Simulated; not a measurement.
# 1T-BiTeI monolayer in a perpendicular field, part 2 of 3

Wanted: the out-of-plane response of the 1T-BiTeI monolayer. A positive field points along +c.

Plane-wave DFT, LDA, built-in PAW (the session's first sound run).

So far. Step 2 (Relaxing the slab): The lattice constant a goes from 4.377 to 4.284 Å.

## (3) Atoms held, field 0

A sawtooth potential applies the field, turning back in the middle of the vacuum. With the dipole correction the typed value is the field outside the slab. The induced dipole is small, so the SCF threshold is tight.

The cell differs from the one that the last finished run ended in (c 30.251 → 21.743 Å).

File input.yaml:

```yaml
crystal:
  lattice:
    - [4.2835636143, 0.0, 0.0]
    - [-2.1417818072, 3.7096749087, 0.0]
    - [0.0, 0.0, 21.7426680331]
  atoms:
    - { symbol: I, position: [0.6666666667, 0.3333333333, 0.4139326409] }
    - { symbol: Bi, position: [0.0, 0.0, 0.5076427533] }
    - { symbol: Te, position: [0.3333333333, 0.6666666667, 0.5860673591] }
kpoints:
  mp_grid: { grid: [12, 12, 1] }
  band_path:
    path: [[0, 0, 0], [0.5, 0, 0], [0.33333333, 0.33333333, 0], [0, 0, 0]]
    npoints: 16
hamiltonian:
  xc: lda
scf:
  occupations: { method: fermi_dirac, width: 0.02585 }
  convergence: { dr2_threshold: 1.0e-10 }
efield:
  axis: 3
  dipole_correction: true
  ramp_position: 0.97
  ramp_width: 0.06
  amplitude: 0
output:
  dos: { projected: true, e_range: [-6, 5] }
  bader: true
  write_potential: true
  write_density: true
  volumetric_format: npy
  elf: true
```

On the command line:

```
$ dft run input.yaml --threads 4 --pin off --max-ram 6144MiB --backend cpu --events-out ev --progress --plain --runs-dir out
```

Numbers of over 12 decimals in the logs are rounded to 6 here.

Output:

```text
[...]
Crystal: 3 atoms, lattice volume = 345.505 Å³
Basis set: ecut = 420 eV, 6691 PW (Γ)
Bands: 29, of which v1, the nominal top of the filled ones, is band 24 counted from 1 (23 counted from 0)
Symmetry: 6 space group operations
[...]
k-points: 19 of 144 (time reversal used)
[...]
SCF iter   1: F=—  HF=-26269.736907 eV  |F-HF|=—  |Δ(HF+E_count)|=         —  Δρ=2.79e-3  dr2=1.53e-1  ethr=1.77e-3  p=0.078 e·Å  D=4.09e-2 V/Å  ΔV_dip=-0.89 eV  dr2_dipole=5.09e-2  V_vac-E_F(+/−)=4.71/5.60 eV  ⟨swp⟩=11.8  Hψ=3335  notcnv=0
efield: sawtooth ramp at fractional position 0.9700 (set: `efield.ramp_position`, or a place that a band, a saddle search or an elastic batch's reference lends), width 0.0600; the density the first Hamiltonian is built on has a dipole p = 0.078 e·Å; the dipole correction subtracts the counter field D = 4.09e-2 V/Å, which shifts the + side's vacuum level by -0.89 eV against the − side's; the planar-averaged density in the ramp window peaks in size at 7.6e-6 e/Å³
[...]
SCF iter   2: F=—  HF=-26269.803552 eV  |F-HF|=—  |Δ(HF+E_count)|=   6.66e-2  Δρ=4.38e-3  dr2=8.16e-1  ethr=3.18e-4  p=-0.042 e·Å  D=-2.22e-2 V/Å  ΔV_dip=0.48 eV  dr2_dipole=2.39e-1  V_vac-E_F(+/−)=5.30/4.82 eV  ⟨swp⟩=4.1  Hψ=978  notcnv=0  defer=18  recentre
[...]
SCF iter  11: F=-26269.718367 eV  HF=-26269.718367 eV  |F-HF|=1.38e-10  |Δ(HF+E_count)|=  5.09e-11  Δρ=7.04e-8  dr2=8.33e-11  ethr=1.00e-12  p=0.026 e·Å  D=1.38e-2 V/Å  ΔV_dip=-0.30 eV  dr2_dipole=2.80e-11  V_vac-E_F(+/−)=4.94/5.24 eV  ⟨swp⟩=10.3  Hψ=2320  notcnv=0
SCF 1 converged in 11 iterations: F = -26269.718367 eV  dr2 = 8.33e-11
[...]
NSCF: frozen V_eff on 49 k-points
efield: sawtooth ramp at fractional position 0.9700 (kept from the solve that this one continues, or follows in the run), width 0.0600; the density the first Hamiltonian is built on has a dipole p = 0.026 e·Å; the dipole correction subtracts the counter field D = 1.38e-2 V/Å, which shifts the + side's vacuum level by -0.30 eV against the − side's; the planar-averaged density in the ramp window peaks in size at 7.2e-6 e/Å³
[...]
SCF converged after 11 iterations
Free energy (F): -26269.718367 eV
[...]
Internal energy: -26269.718367 eV  (E = F + TS)
E sigma→0 (E₀):  -26269.718367 eV
Fermi energy:    -0.988517 eV
Dipole field:    D = 0.013753 V/Å  (p = 0.026259 e·Å, saw-weighted, corrected)
Work function:   Φ+ = 4.9403 eV   Φ− = 5.2393 eV
Levels:          The Fermi level and band energies are counted from a zero that moves with the ramp; work functions are not
[...]
--- Band table (eV; the first three rows and the last of 19) ---
  k-point 0: bands = [... 20 lower, -2.9057, -2.2866, -2.1873, -2.1873, -0.2611, 0.4960, 0.4960, 3.3329, ... 1 higher]
  k-point 1: bands = [... 20 lower, -3.0453, -2.6054, -2.1942, -1.9050, 0.0417, 0.5227, 0.6159, 3.4601, ... 1 higher]
  k-point 2: bands = [... 20 lower, -3.3547, -3.0100, -2.2500, -1.8167, 0.1782, 0.8933, 1.0869, 3.6168, ... 1 higher]
  k-point 18: bands = [... 20 lower, -5.0679, -3.1373, -2.9856, -2.4006, 1.0529, 1.5520, 1.9692, 4.9651, ... 1 higher]
--- Bader charges: 3 sites ---
  site symbol  charge [e]  shift [e]
     0      I     -0.3911     0.0000
     1     Bi      0.7937     0.0000
     2     Te     -0.4026     0.0000
  estimated error of the sums over rays = 2.6e-4 e
```

It took 16 s on 4 threads of Arm Neoverse V2, shared host; peak memory 0.75 GiB; 62 s of CPU time.

The column dr2 measures how far the density is from self-consistency, as an energy; F and HF (Harris–Foulkes) agree once it is small.

This step gave:

```yaml
gap_on_the_k_mesh: 1.506 eV
dipole_along_the_normal: 0.02626 e·Å
gap_along_the_path: 1.506 eV
smallest_direct_gap_along_the_path: 1.922 eV
step_between_the_vacuum_levels: -0.2990 eV
ionisation_energy_upper_face: 5.719 eV
electron_affinity_upper_face: 4.213 eV
ionisation_energy_lower_face: 6.018 eV
gap_the_smaller_of_path_and_mesh: 1.506 eV
```

Running mean over a fixed 2.8 Å (it still follows the layers) of the planar mean; the ramp of the sawtooth is left out. The electron's electrostatic potential energy less the Fermi level by z:

z (Å), electron's electrostatic potential energy less the Fermi level (eV) and a bar from the least value:
```
     2.90       5.24 ##############################
     3.33       5.24 ##############################
     3.77       5.24 ##############################
     4.20       5.24 ##############################
     4.64       5.24 ##############################
     5.07       5.24 ##############################
     5.51       5.23 ##############################
     5.94       5.20 ##############################
     6.38       5.09 ##############################
     6.81       4.69 ############################
     7.25       3.81 ##########################
     7.68       2.87 #######################
     8.12       1.85 #####################
     8.55       0.81 ##################
     8.99      -0.20 ###############
     9.42      -1.89 ##########
     9.86      -3.75 #####
    10.29      -4.97 ##
    10.73      -5.50 
    11.02      -5.57 
    11.45      -5.31 #
    11.89      -4.80 ##
    12.32      -3.34 ######
    12.76      -1.10 ############
    13.19       0.65 #################
    13.63       1.98 #####################
    14.06       2.84 #######################
    14.50       3.48 #########################
    14.93       4.33 ###########################
    15.36       4.76 #############################
    15.80       4.89 #############################
    16.23       4.93 #############################
    16.67       4.94 #############################
    17.10       4.94 #############################
    17.54       4.94 #############################
    17.97       4.94 #############################
    18.41       4.94 #############################
    18.84       4.94 #############################
```

The density of states has structure finer than the step of the table below, so its rows give means over 0.2 eV, whole bins alone (the curve runs from -6 to 2.71 eV). Peaks (eV: height): -2.22: 9.48, -1.95: 6.54, -1.75: 8.82, -1.70: 7.10, -1.34: 8.66, 2.30: 8.63, 2.55: 10.4.

The density of states by energy, zero at the Fermi level of the run, which the smearing sets inside the gap; means over each step:

energy (eV), density of states (states/eV a cell) and a bar:
```
     -5.2        0.0 
     -5.0        0.0 
     -4.8        1.7 #########
     -4.6        2.8 ###############
     -4.4        1.5 ########
     -4.2        2.3 ############
     -4.0        2.1 ###########
     -3.8        2.5 #############
     -3.6        3.6 ###################
     -3.4        3.2 #################
     -3.2        3.1 ################
     -3.0        2.1 ###########
     -2.8        1.8 #########
     -2.6        1.4 #######
     -2.4        1.9 ##########
     -2.2        5.7 #############################
     -2.0        4.4 #######################
     -1.8        4.6 ########################
     -1.6        4.6 ########################
     -1.4        4.8 #########################
     -1.2        3.3 #################
     -1.0        1.7 #########
     -0.8        1.5 ########
     -0.6        0.0 
     -0.4        0.0 
     -0.2        0.0 
      0.0        0.0 
      0.2        0.0 
      0.4        0.0 
      0.6        0.0 
      0.8        0.1 
      1.0        0.3 ##
      1.2        0.8 ####
      1.4        1.6 ########
      1.6        3.9 ####################
      1.8        3.4 #################
      2.0        3.3 #################
      2.2        3.5 ##################
      2.4        5.8 ##############################
      2.6        5.5 ############################
```

Projected DOS per atom over height of the atomic layer and energy from the Fermi level. Layers: I Bi Te from below.

Values in states/eV, 22 rows by 3 columns, each cell a mean:
```
0.70 2.66 1.77
0.45 1.91 1.09
0.47 1.99 0.90
0.21 0.94 0.34
0.03 0.16 0.04
0.00 0.00 0.00
0.00 0.00 0.00
0.00 0.00 0.00
0.12 0.06 0.22
0.76 0.29 1.13
1.98 0.38 2.08
2.20 0.21 1.95
2.27 0.35 1.71
0.72 0.40 0.38
1.06 0.71 0.55
1.54 1.11 0.83
0.99 0.90 0.60
0.63 0.72 0.48
0.73 0.97 0.64
0.09 0.12 0.08
0.00 0.00 0.00
0.00 0.00 0.00
```
Columns: height of the atomic layer (Å) from 9 to 12.7 (not evenly spaced); rows upwards: energy from the Fermi level (eV) from -5.96 to 2.68.

Electronic bands along the path, in eV, zero at the Fermi level of the run, which the smearing sets inside the gap:

```
  point  band 21  band 22  band 23  band 24  band 25  band 26  band 27  band 28
      Γ    -1.92    -1.30    -1.20    -1.20     0.73     1.48     1.48     4.32
halfway    -2.70    -2.07    -1.37    -1.16     1.36     2.16     2.49     4.46
      M    -3.21    -2.31    -1.67    -1.59     1.48     2.43     2.44     3.89
halfway    -3.55    -2.14    -2.02    -1.35     2.05     2.32     2.59     4.51
      K    -4.08    -2.15    -2.00    -1.41     2.04     2.54     2.96     5.95
halfway    -2.75    -2.07    -1.76    -0.92     1.65     2.20     2.49     4.68
      Γ    -1.92    -1.30    -1.20    -1.20     0.73     1.48     1.48     4.32
```

ELF in the ca plane at fractional y = 0.000, with atoms of Bi within 0.2 Å of it. It is the smooth field of the valence electrons, not physical close to the nuclei.

Values, 6 rows by 16 columns, each cell a mean:
```
0.00 0.00 0.00 0.00 0.00 0.01 0.06 0.16 0.38 0.30 0.26 0.09 0.02 0.00 0.00 0.00
0.00 0.00 0.00 0.00 0.01 0.15 0.46 0.40 0.30 0.36 0.43 0.43 0.16 0.02 0.00 0.00
0.00 0.00 0.00 0.00 0.04 0.36 0.73 0.69 0.22 0.26 0.60 0.67 0.40 0.05 0.00 0.00
0.00 0.00 0.00 0.00 0.03 0.32 0.70 0.65 0.22 0.27 0.58 0.64 0.36 0.04 0.00 0.00
0.00 0.00 0.00 0.00 0.01 0.09 0.32 0.29 0.36 0.38 0.36 0.31 0.10 0.01 0.00 0.00
0.00 0.00 0.00 0.00 0.00 0.01 0.03 0.17 0.35 0.27 0.26 0.06 0.01 0.00 0.00 0.00
```
Columns run along c (16.0 Å, from fractional 0.09 to 0.83 of the cell), rows up along a (4.3 Å). Atoms in or near the plane, at fractional coordinates: Bi at (0.51, 0.00).

Valence density in the ca plane at fractional y = 0.000, with atoms of Bi within 0.2 Å of it. It is the smooth field of the valence electrons, not physical close to the nuclei.

Ten steps, logarithmic in the rise over the least value, from '0' (0.0 e/Å³) to '9' (7.5 e/Å³), each cell a mean:
```
00000000000000012479986311000000000000000000
00000000000000112357764311000000000000000000
00000000000011122234443221110000000000000000
00000000000112222222222222210000000000000000
00000000000123332211112233211000000000000000
00000000000123332211112333211000000000000000
00000000000122332211122232210000000000000000
00000000000012222223332222110000000000000000
00000000000001112345653221100000000000000000
00000000000000012478985311000000000000000000
00000000000000012589996311000000000000000000
```
Columns run along c (16.0 Å, from fractional 0.18 to 0.91 of the cell), rows up along a (4.3 Å). Atoms in or near the plane, at fractional coordinates: Bi at (0.51, 0.00).

Electrostatic potential energy in the ca plane at fractional y = 0.000, with atoms of Bi within 0.2 Å of it. With pseudopotentials it is smooth inside the atoms' cores, unlike the true potential.

Ten even steps from '0' (-41 eV) to '9' (4 eV), each cell a mean:
```
99999999999999999999985000027899999999999999
99999999999999999999987300158999999999999999
99999999999999999999998766788999999999999999
99999999999999999999999888888889999999999999
99999999999999999988899999998888999999999999
99999999999999999988899999998888999999999999
99999999999999999998899999998889999999999999
99999999999999999999999877889999999999999999
99999999999999999999998532478999999999999999
99999999999999999999986100047999999999999999
99999999999999999999984000027899999999999999
```
Columns run along c (16.0 Å, from fractional 0.09 to 0.83 of the cell; values clipped at the 3rd and 97th percentile), rows up along a (4.3 Å). Atoms in or near the plane, at fractional coordinates: Bi at (0.51, 0.00).

The gap is 1.51 eV, with the valence edge 5.72 eV and the conduction edge 4.21 eV under the upper vacuum level. Spin-orbit coupling, left out in this run, matters for the bands of elements this heavy.

## (4) Atoms held, field 0.1 V/Å

input.yaml, as its differences from that of step 3:

```diff
@@ -24,6 +24,4 @@
   ramp_width: 0.06
-  amplitude: 0
+  amplitude: 0.1
 output:
-  dos: { projected: true, e_range: [-6, 5] }
-  bader: true
   write_potential: true
@@ -31,2 +29 @@
   volumetric_format: npy
-  elf: true
```

Output:

```text
[...]
Crystal: 3 atoms, lattice volume = 345.505 Å³
Basis set: ecut = 420 eV, 6691 PW (Γ)
Bands: 29, of which v1, the nominal top of the filled ones, is band 24 counted from 1 (23 counted from 0)
Symmetry: 6 space group operations
[...]
k-points: 19 of 144 (time reversal used)
[...]
k-point 0: bands = [... 20 lower, -2.9059, -2.2692, -2.1821, -2.1821, -0.2585, 0.5028, 0.5028, 3.3518, ... 1 higher]
  k-point 1: bands = [... 20 lower, -3.0446, -2.5996, -2.1900, -1.8952, 0.0469, 0.5283, 0.6228, 3.4916, ... 1 higher]
  k-point 2: bands = [... 20 lower, -3.3527, -3.0033, -2.2471, -1.8094, 0.1850, 0.9003, 1.0934, 3.6590, ... 1 higher]
  k-point 18: bands = [... 20 lower, -5.0652, -3.1399, -2.9787, -2.3976, 1.0608, 1.5613, 1.9773, 4.9887, ... 1 higher]
[key lines of the parts left out:]
SCF converged after 11 iterations
Free energy (F): -26269.723650 eV
Fermi energy:    -0.983338 eV
Dipole field:    D = 0.041577 V/Å  (p = 0.079387 e·Å, saw-weighted, corrected)
```

It took 13 s on 4 threads; peak memory 0.67 GiB; 49 s of CPU time.

The dipole is 0.0794 e·Å, 0.0531 e·Å from its value without field, and the gap 1.501 eV.

## (5) Atoms held, field -0.1 V/Å

input.yaml, as its differences from that of step 4:

```diff
@@ -24,3 +24,3 @@
   ramp_width: 0.06
-  amplitude: 0.1
+  amplitude: -0.1
 output:
```

Output:

```text
[...]
Crystal: 3 atoms, lattice volume = 345.505 Å³
Basis set: ecut = 420 eV, 6691 PW (Γ)
Bands: 29, of which v1, the nominal top of the filled ones, is band 24 counted from 1 (23 counted from 0)
Symmetry: 6 space group operations
[...]
k-points: 19 of 144 (time reversal used)
[...]
k-point 0: bands = [... 20 lower, -2.9067, -2.3051, -2.1936, -2.1936, -0.2649, 0.4881, 0.4881, 3.1462, ... 1 higher]
  k-point 1: bands = [... 20 lower, -3.0473, -2.6121, -2.1994, -1.9158, 0.0354, 0.5159, 0.6080, 3.2476, ... 1 higher]
  k-point 2: bands = [... 20 lower, -3.3579, -3.0177, -2.2539, -1.8250, 0.1700, 0.8852, 1.0790, 3.4416, ... 1 higher]
  k-point 18: bands = [... 20 lower, -5.0717, -3.1357, -2.9936, -2.4048, 1.0438, 1.5414, 1.9599, 4.9339, ... 1 higher]
[key lines of the parts left out:]
SCF converged after 12 iterations
Free energy (F): -26269.718397 eV
Fermi energy:    -0.994764 eV
Dipole field:    D = -0.014084 V/Å  (p = -0.026891 e·Å, saw-weighted, corrected)
```

Run time: 13 s. Hardware: 4 threads; peak memory 0.67 GiB; 49 s of CPU time.

The dipole is -0.0269 e·Å, -0.0532 e·Å from its value without field, and the gap 1.511 eV.

## (6) Single point, field 0.5 V/Å

input.yaml, as its differences from that of step 5:

```diff
@@ -24,3 +24,3 @@
   ramp_width: 0.06
-  amplitude: -0.1
+  amplitude: 0.5
 output:
```

Output:

```text
[...]
Crystal: 3 atoms, lattice volume = 345.505 Å³
Basis set: ecut = 420 eV, 6691 PW (Γ)
Bands: 29, of which v1, the nominal top of the filled ones, is band 24 counted from 1 (23 counted from 0)
Symmetry: 6 space group operations
[...]
k-points: 19 of 144 (time reversal used)
[...]
k-point 0: bands = [... 20 lower, -2.9183, -2.2094, -2.1704, -2.1704, -0.2596, 0.5201, 0.5201, 2.2726, ... 1 higher]
  k-point 1: bands = [... 20 lower, -3.0531, -2.5854, -2.1824, -1.8652, 0.0559, 0.5390, 0.6404, 2.3555, ... 1 higher]
  k-point 2: bands = [... 20 lower, -3.3558, -2.9858, -2.2451, -1.7897, 0.1985, 0.9185, 1.1071, 2.5811, ... 1 higher]
  k-point 18: bands = [... 20 lower, -5.0658, -3.1608, -2.9606, -2.3952, 1.0810, 1.5864, 1.9981, 4.9822, ... 1 higher]
[key lines of the parts left out:]
SCF converged after 12 iterations
Free energy (F): -26269.797875 eV
Fermi energy:    -0.973210 eV
Dipole field:    D = 0.152805 V/Å  (p = 0.291763 e·Å, saw-weighted, corrected)
```

Run time: 13 s. Hardware: 4 threads; peak memory 0.67 GiB.

The dipole is 0.292 e·Å, 0.266 e·Å from its value without field, and the gap 1.478 eV.

## (7) Atoms held, field -0.3 V/Å

input.yaml, as its differences from that of step 6:

```diff
@@ -24,4 +24,6 @@
   ramp_width: 0.06
-  amplitude: 0.5
+  amplitude: -0.3
 output:
+  dos: { projected: true, e_range: [-6, 5] }
+  bader: true
   write_potential: true
@@ -29 +31,2 @@
   volumetric_format: npy
+  elf: true
```

Output:

```text
[...]
Crystal: 3 atoms, lattice volume = 345.505 Å³
Basis set: ecut = 420 eV, 6691 PW (Γ)
Bands: 29, of which v1, the nominal top of the filled ones, is band 24 counted from 1 (23 counted from 0)
Symmetry: 6 space group operations
[...]
k-points: 19 of 144 (time reversal used)
[...]
k-point 2: bands = [... 20 lower, -3.3678, -3.0359, -2.2647, -1.8445, 0.1495, 0.8660, 1.0595, 2.8908, ... 1 higher]
  k-point 18: bands = [... 20 lower, -5.0829, -3.1357, -3.0124, -2.4161, 1.0221, 1.5164, 1.9376, 4.8486, ... 1 higher]
--- Bader charges: 3 sites ---
  site symbol  charge [e]  shift [e]
     0      I     -0.3707     0.0000
     1     Bi      0.7997     0.0000
     2     Te     -0.4291     0.0000
  estimated error of the sums over rays = 2.6e-4 e
[key lines of the parts left out:]
SCF converged after 12 iterations
Free energy (F): -26269.734418 eV
Fermi energy:    -1.010450 eV
Dipole field:    D = -0.069849 V/Å  (p = -0.133369 e·Å, saw-weighted, corrected)
```

Run time: 16 s. Hardware: 4 threads; peak memory 0.72 GiB.

The dipole is -0.133 e·Å, -0.160 e·Å from its value without field, and the gap 1.520 eV.

(Continued in part 3 of 3.)

[Logs are printed without paths, hosts, clocks, repeated set-up lines and the standing remarks that a program may print on its own settings, such as how far it seeks lower states.]

[Hosts, paths, dates, database ids (printed as entryN), source tags and the programs' standing remarks are cut or masked in the printed files.]

[Maps of the electrostatic potential energy from the program leave out the sawtooth potential of an applied field or a dipole correction, so their vacuum need not be flat; planar profiles and work functions include it.]

[The density of states shown here was stored with 400 of the rows of the run's finer table, so its peaks can read low, often by over a quarter, or be missed, and its means over a window can be off by a tenth or more.]
